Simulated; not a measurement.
# How settings change the result for random fluorite-type alloy of CaF2 and CdF2 (96 atoms), part 2 of 2

One fixed geometry of random fluorite-type alloy of CaF2 and CdF2 (96 atoms) is solved on a ladder of settings. A setting counts as converged where the r.m.s. difference of forces stays under 1 % of the r.m.s. force.

Kohn-Sham DFT, PBE, PAW (set soft_2), plane waves.

The cell: 24 Cd, 64 F and 8 Ca. The host structure and its lattice constant were typed by rule, without a check against the phase diagram. The Brillouin zone is sampled at Γ only, in a cell whose shortest periodic width is 11 Å.

So far. Step 7 (Spin polarised): Forces differ from the reference by 0.011 meV/Å r.m.s., 0.0012 % of their size. It took 56 s and 15 cycles; the reference's time can't be set against it, since the two runs asked for unlike analyses. The run ended on the unpolarised solution; from a start without moments that doesn't show that none is preferred.

### 10. What the reference run shows

With the settings judged, the reference run is read for its physics.

Length of the force by element:

| element | coordination | atoms | mean length of the force (eV/Å) | spread | least | most |
| --- | --- | --- | --- | --- | --- | --- |
| Ca | all | 8 | 1.95 | 1.05 | 0.895 | 4.40 |
| Cd | all | 24 | 1.39 | 0.561 | 0.305 | 2.47 |
| F | all | 64 | 1.16 | 0.707 | 0.213 | 4.03 |

Löwdin charges by element (they lack the spilled electrons, 0.052 e an atom on average):

| element | coordination | atoms | mean charge (e) | spread | least | most |
| --- | --- | --- | --- | --- | --- | --- |
| Ca | all | 8 | 1.73 | 0.0023 | 1.73 | 1.74 |
| Cd | all | 24 | 1.55 | 0.0069 | 1.54 | 1.57 |
| F | all | 64 | -0.721 | 0.0117 | -0.746 | -0.701 |

Charge against the make-up of the first shell:

| Cd neighbours of F | atoms | mean charge (e) |
| --- | --- | --- |
| 1 | 1 | -0.743 |
| 2 | 13 | -0.737 |
| 3 | 35 | -0.722 |
| 4 | 15 | -0.705 |

States in the cell by windows of 1 eV, zero at the Fermi level; the larger projections on atomic orbitals stand beside the total:

| from (eV) | to (eV) | total | F p | Cd d | Cd s |
| --- | --- | --- | --- | --- | --- |
| -10 | -9 | 0.0 | 0.0 | 0.0 | 0.0 |
| -9 | -8 | 2.9 | 0.7 | 2.2 | 0.0 |
| -8 | -7 | 105.4 | 21.0 | 83.5 | 0.5 |
| -7 | -6 | 124.7 | 14.8 | 108.6 | 0.7 |
| -6 | -5 | 49.7 | 31.4 | 12.9 | 4.5 |
| -5 | -4 | 91.0 | 77.9 | 8.5 | 2.1 |
| -4 | -3 | 116.4 | 103.4 | 9.8 | 0.5 |
| -3 | -2 | 112.3 | 100.2 | 10.9 | 0.1 |
| -2 | -1 | 21.4 | 18.8 | 2.5 | 0.0 |
| -1 | 1 | 0.0 | 0.0 | 0.0 | 0.0 |
| 1 | 2 | 2.0 | 0.1 | 0.0 | 1.3 |
| 2 | 3 | 2.0 | 0.3 | 0.0 | 1.4 |
| 3 | 4 | 9.9 | 1.7 | 0.0 | 6.7 |
| 4 | 5 | 18.0 | 3.3 | 0.0 | 12.7 |

Between -26 and -10 eV lie 176 more states.

The stored curve holds about 800 of the 1008 electrons; the rest, give or take the few that broadening carries across the Fermi level, lie in deeper levels below its range.

The levels nearest the highest filled one (over half full), pooled over k-points and spins:

| level less the highest filled one (eV) | occupation |
| --- | --- |
| -0.508 | 2 |
| -0.492 | 2 |
| -0.402 | 2 |
| -0.349 | 2 |
| -0.232 | 2 |
| 0 | 2 |
| 2.73 | 0 |
| 4.24 | 0 |
| 4.40 | 0 |
| 4.60 | 0 |
| 4.66 | 0 |
| 5.03 | 0 |

ELF in the ac plane at fractional y = 0.003, with atoms of Cd and Ca within 0.2 Å of it. It is the smooth field of the valence electrons, not physical close to the nuclei.

Ten even steps from '_' (0.00) to '@' (0.86), each cell a mean:
```
%%**--..________________::++##%%**--__________________::++##
==--..__________________..::====--..__________________..--==
....________________________....__________________________..
____________::++==..______________________..::::..__________
__________==@@@@@@##::__________________::==++++--..________
________..##@@@@@@@@==________________..==##@@%%++::________
__________**@@@@@@%%::________________..--**%%##==::________
__________..==##**::____________________..--====::__________
____________________________________..______....____________
::..______________________..::::..________________________::
**++--..________________..==****==::__________________..--++
@@##==..________________::++%%@@**--..________________::==##
%%**==..________________::++####++--__________________..==**
==--..____________________::--==::..____________________::--
..____________________________..__________________________..
____________..--::________________________......____________
__________::%%@@@@**..__________________::==++==::..________
________..##@@@@@@@@==________________..==##@@##==::________
__________**@@@@@@@@--________________..==##%%##==..________
__________::##@@%%==____________________::==++==::__________
______________....________________________......____________
::..______________________..::::..________________________..
++==..__________________..--++++==::__________________..--++
@@**--..________________::++%%@@**--..________________::++%%
```
Columns run along a (10.8 Å), rows up along c (10.8 Å). Atoms in or near the plane, at fractional coordinates: Cd at (0.00, 0.99), Ca at (0.25, 0.24), Cd at (0.01, 0.50), Ca at (0.25, 0.76), Cd at (0.50, 0.00), Cd at (0.74, 0.24), Cd at (0.50, 0.50), Cd at (0.75, 0.75).

Valence density in the ac plane at fractional y = 0.003, with atoms of Cd and Ca within 0.2 Å of it. It is the smooth field of the valence electrons, not physical close to the nuclei.

Values in e/Å³, 13 rows by 16 columns, each cell a mean:
```
 8  1  0  0  0  0  0  6  7  1  0  0  0  0  0  6
 0  0  0  0  0  0  0  0  0  0  0  0  0  0  0  0
 0  0  0  2  3  0  0  0  0  0  0  5  7  1  0  0
 0  0  0  3  4  1  0  0  0  0  0  9 11  1  0  0
 0  0  0  0  0  0  0  0  0  0  0  0  0  0  0  0
 4  1  0  0  0  0  0  3  4  0  0  0  0  0  0  2
15  2  0  0  0  0  1 10 13  1  0  0  0  0  0  8
 2  0  0  0  0  0  0  1  1  0  0  0  0  0  0  1
 0  0  0  0  1  0  0  0  0  0  0  1  1  0  0  0
 0  0  0  3  5  1  0  0  0  0  1 11 12  1  0  0
 0  0  0  1  2  0  0  0  0  0  0  4  5  0  0  0
 0  0  0  0  0  0  0  0  0  0  0  0  0  0  0  0
10  1  0  0  0  0  0  8 11  1  0  0  0  0  0  7
```
Columns run along a (10.8 Å), rows up along c (10.8 Å). Atoms in or near the plane, at fractional coordinates: Cd at (0.00, 0.99), Ca at (0.25, 0.24), Cd at (0.01, 0.50), Ca at (0.25, 0.76), Cd at (0.50, 0.00), Cd at (0.74, 0.24), Cd at (0.50, 0.50), Cd at (0.75, 0.75).

Mean Löwdin charges: Ca +1.73, Cd +1.55, F -0.72 e (they miss 0.49 % of the electrons, so they add up to more than the cell's charge). The charge on F changes by +0.015 e for each Cd neighbour that takes the place of another kind, on average. The largest share in the top eV of filled states is F p (90 % of the projected weight), and in the lowest eV of empty states Cd s (66 % of the projected weight).

### 11. Structure statistics

Bonds and neighbours are counted at the geometry of the runs.

Density 5.56 g/cm³, 13.18 Å³ an atom.

g(r), total and by pair (bins of 0.2 Å):

| r (Å) | total | F-F | F-Cd | F-Ca | Cd-Cd | Cd-Ca | Ca-Ca |
| --- | --- | --- | --- | --- | --- | --- | --- |
| 1.90 | 0.03 | 0.00 | 0.00 | 0.27 | 0.00 | 0.00 | 0.00 |
| 2.10 | 0.74 | 0.00 | 1.73 | 1.51 | 0.00 | 0.00 | 0.00 |
| 2.30 | 2.87 | 0.09 | 6.58 | 5.72 | 0.00 | 0.00 | 0.00 |
| 2.50 | 2.00 | 1.36 | 3.13 | 3.19 | 0.00 | 0.00 | 0.00 |
| 2.70 | 1.68 | 3.50 | 0.14 | 0.70 | 0.00 | 0.00 | 0.00 |
| 2.90 | 0.66 | 1.48 | 0.00 | 0.00 | 0.00 | 0.00 | 0.00 |
| 3.10 | 0.01 | 0.03 | 0.00 | 0.00 | 0.00 | 0.00 | 0.00 |
| 3.30 | 0.00 | 0.00 | 0.00 | 0.00 | 0.00 | 0.00 | 0.00 |
| 3.50 | 0.16 | 0.31 | 0.00 | 0.00 | 0.00 | 0.20 | 1.23 |
| 3.70 | 1.73 | 2.61 | 0.00 | 0.00 | 5.16 | 5.72 | 1.17 |
| 3.90 | 2.06 | 2.88 | 0.00 | 0.00 | 6.96 | 7.47 | 5.29 |
| 4.10 | 0.38 | 0.66 | 0.06 | 0.06 | 0.32 | 0.96 | 0.95 |
| 4.30 | 1.06 | 0.03 | 2.24 | 2.68 | 0.00 | 0.00 | 0.00 |
| 4.50 | 2.77 | 0.77 | 5.64 | 5.03 | 0.00 | 0.00 | 0.00 |
| 4.70 | 1.38 | 1.62 | 1.42 | 1.67 | 0.00 | 0.00 | 0.00 |
| 4.90 | 0.20 | 0.43 | 0.04 | 0.00 | 0.00 | 0.00 | 0.00 |
| 5.10 | 0.09 | 0.18 | 0.00 | 0.00 | 0.13 | 0.10 | 0.00 |
| 5.30 | 0.44 | 0.62 | 0.00 | 0.00 | 1.35 | 1.67 | 1.12 |
| 5.50 | 0.49 | 0.69 | 0.04 | 0.07 | 1.40 | 1.74 | 1.03 |
| 5.70 | 0.67 | 0.32 | 1.13 | 1.17 | 0.22 | 0.08 | 0.00 |
| 5.90 | 2.24 | 1.74 | 3.32 | 3.23 | 0.00 | 0.00 | 0.00 |
| 6.10 | 1.57 | 2.60 | 0.92 | 0.96 | 0.00 | 0.00 | 0.00 |
| 6.30 | 0.43 | 0.89 | 0.03 | 0.02 | 0.09 | 0.19 | 1.18 |
| 6.50 | 1.08 | 1.61 | 0.00 | 0.00 | 3.57 | 2.79 | 2.94 |
| 6.70 | 1.52 | 2.06 | 0.17 | 0.26 | 4.75 | 4.35 | 5.96 |
| 6.90 | 1.15 | 0.39 | 2.09 | 1.96 | 0.45 | 0.56 | 0.68 |
| 7.10 | 1.09 | 0.00 | 2.50 | 2.25 | 0.00 | 0.00 | 0.00 |
| 7.30 | 0.21 | 0.05 | 0.34 | 0.63 | 0.03 | 0.10 | 0.00 |

Bonds by pair of elements; cutoffs follow the first minimum of g(r), held within bounds set by covalent radii, and pairs that aren't listed don't count as bonded:

| pair A-B | cutoff (Å) | bonds | mean length (Å) | spread (Å) | shortest (Å) | B about A | A about B |
| --- | --- | --- | --- | --- | --- | --- | --- |
| F-Cd | 2.91 | 192 | 2.34 | 0.121 | 2.04 | 3 | 8 |
| F-Ca | 3.08 | 64 | 2.37 | 0.151 | 1.92 | 1 | 8 |

How many atoms have how many bonded neighbours:

| element | mean | 4 | 8 |
| --- | --- | --- | --- |
| Ca | 8 | 0 | 8 |
| Cd | 8 | 0 | 24 |
| F | 4 | 64 | 0 |

First main peaks of g(r), for some of the pairs, lie near 2.69 Å (F-F), 2.33 Å (F-Cd), 2.33 Å (F-Ca), 3.82 Å (Cd-Cd), 3.82 Å (Cd-Ca) and 3.82 Å (Ca-Ca). Counting bonds as in the table, all Ca atoms have 8, all Cd atoms have 8 and all F atoms have 4 bonded neighbours.

The surroundings of Ca76, one of the 8 Ca atoms, nearest first, numbered as they follow in the input and with coordinates relative to it.

| atom | x | y | z | distance (Å) | bonds | Löwdin charge (e) | Fx | Fy | Fz (eV/Å) |
| --- | --- | --- | --- | --- | --- | --- | --- | --- | --- |
| Ca76 | 0.00 | 0.00 | 0.00 | 0.00 | 8 | 1.73 | -0.28 | -0.65 | 1.32 |
| F81 | 1.34 | 1.25 | -1.16 | 2.17 | 4 | -0.73 | -0.17 | 0.13 | -0.71 |
| F74 | 1.35 | -1.52 | -1.06 | 2.30 | 4 | -0.72 | -1.64 | 1.57 | -1.99 |
| F35 | -1.44 | 1.26 | -1.38 | 2.36 | 4 | -0.73 | 1.16 | 0.92 | 1.19 |
| F32 | -1.45 | -1.31 | 1.46 | 2.44 | 4 | -0.73 | 0.42 | -0.27 | -0.43 |
| F30 | -1.47 | -1.49 | -1.29 | 2.46 | 4 | -0.72 | 1.25 | 0.50 | -0.46 |
| F84 | 1.47 | -1.35 | 1.46 | 2.47 | 4 | -0.74 | -1.30 | -0.19 | -0.20 |
| F27 | -1.47 | 1.36 | 1.49 | 2.50 | 4 | -0.73 | 0.85 | 0.45 | -0.70 |
| F77 | 1.52 | 1.45 | 1.54 | 2.60 | 4 | -0.72 | -1.53 | 0.14 | -0.97 |
| Cd34 | -2.64 | 0.08 | -2.62 | 3.72 | 8 | 1.56 | -2.05 | -1.36 | -0.14 |

The column of bonds counts only the pairs F-Cd within 2.91 Å, F-Ca within 3.08 Å; other neighbours, such as metal atoms beside each other in a compound, aren't counted, and periodic images can show an atom twice.

### 12. What came out

```json
{
  "free energy per atom": "-2754.5954 eV/atom",
  "density": "5.556 g/cm³",
  "pressure": "7.813 GPa",
  "r.m.s. force component": "0.8569 eV/Å",
  "gap (highest filled to lowest empty level)": "2.733 eV",
  "wall time of the 7 DFT runs": "6.2 min"
}
```

**Reading.** Tightening the reference moves its forces by 0.070 % with a cutoff of 600 eV and 0.001 % with the preset high at the same cutoff, within the tolerance. No finished run tests a denser k-mesh on its own, so convergence there is open. Of the other numerical variants, cutoff 350 eV (0.85 %) stays within 1 % of the reference. Among the changes of functional, dispersion, potentials or spin set against this reference that can be judged, r2SCAN+rVV10 (500 eV) moves the forces most, by 44 meV/Å r.m.s. (5.2 %). Left aside here: spin polarised (0.011 meV/Å).

Between filled and empty levels lie 2.73 eV at Γ alone; the mesh holds the band edges only if they fold onto it, so the gap at this level can be narrower or closed, while semilocal functionals tend to narrow gaps against experiment. Counting bonds as in the table, all Ca atoms have 8, all Cd atoms have 8 and all F atoms have 4 bonded neighbours.

What to keep in mind: The geometry was built by rule, was displaced at random and isn't relaxed at this level: its force components are 0.86 eV/Å r.m.s. The pressure of 7.8 GPa belongs to a cell and atoms that aren't relaxed at this level.

Wall times in the study that this comes from, which may hold more runs than are used here (CaCd3F8, 96 atoms, k-mesh 1×1×1), all on 4 threads of Arm Neoverse V2, shared host:

| run | level | cutoff | runs | wall time |
| --- | --- | --- | --- | --- |
| SCF and DOS | PBE | 420 eV | 2 | 36 to 37 s each |
| SCF and DOS | PBE | 600 eV | 1 | 52 s |
| SCF and DOS | r2SCAN+rVV10 | 500 eV | 1 | 2.2 min |
| SCF and DOS | RPBE | 420 eV | 1 | 34 s |
| SCF and DOS | PBE, spin-polarised | 420 eV | 1 | 56 s |
| SCF and DOS | PBE | 350 eV | 1 | 27 s |
| SCF (altered settings) | PBE | 420 eV | 1 | 18 s |

[Logs are printed without paths, hosts, clocks, repeated set-up lines and the standing remarks that a program may print on its own settings, such as how far it seeks lower states.]

[Hosts, paths, dates, database ids (printed as entryN), source tags and the programs' standing remarks are cut or masked in the printed files.]
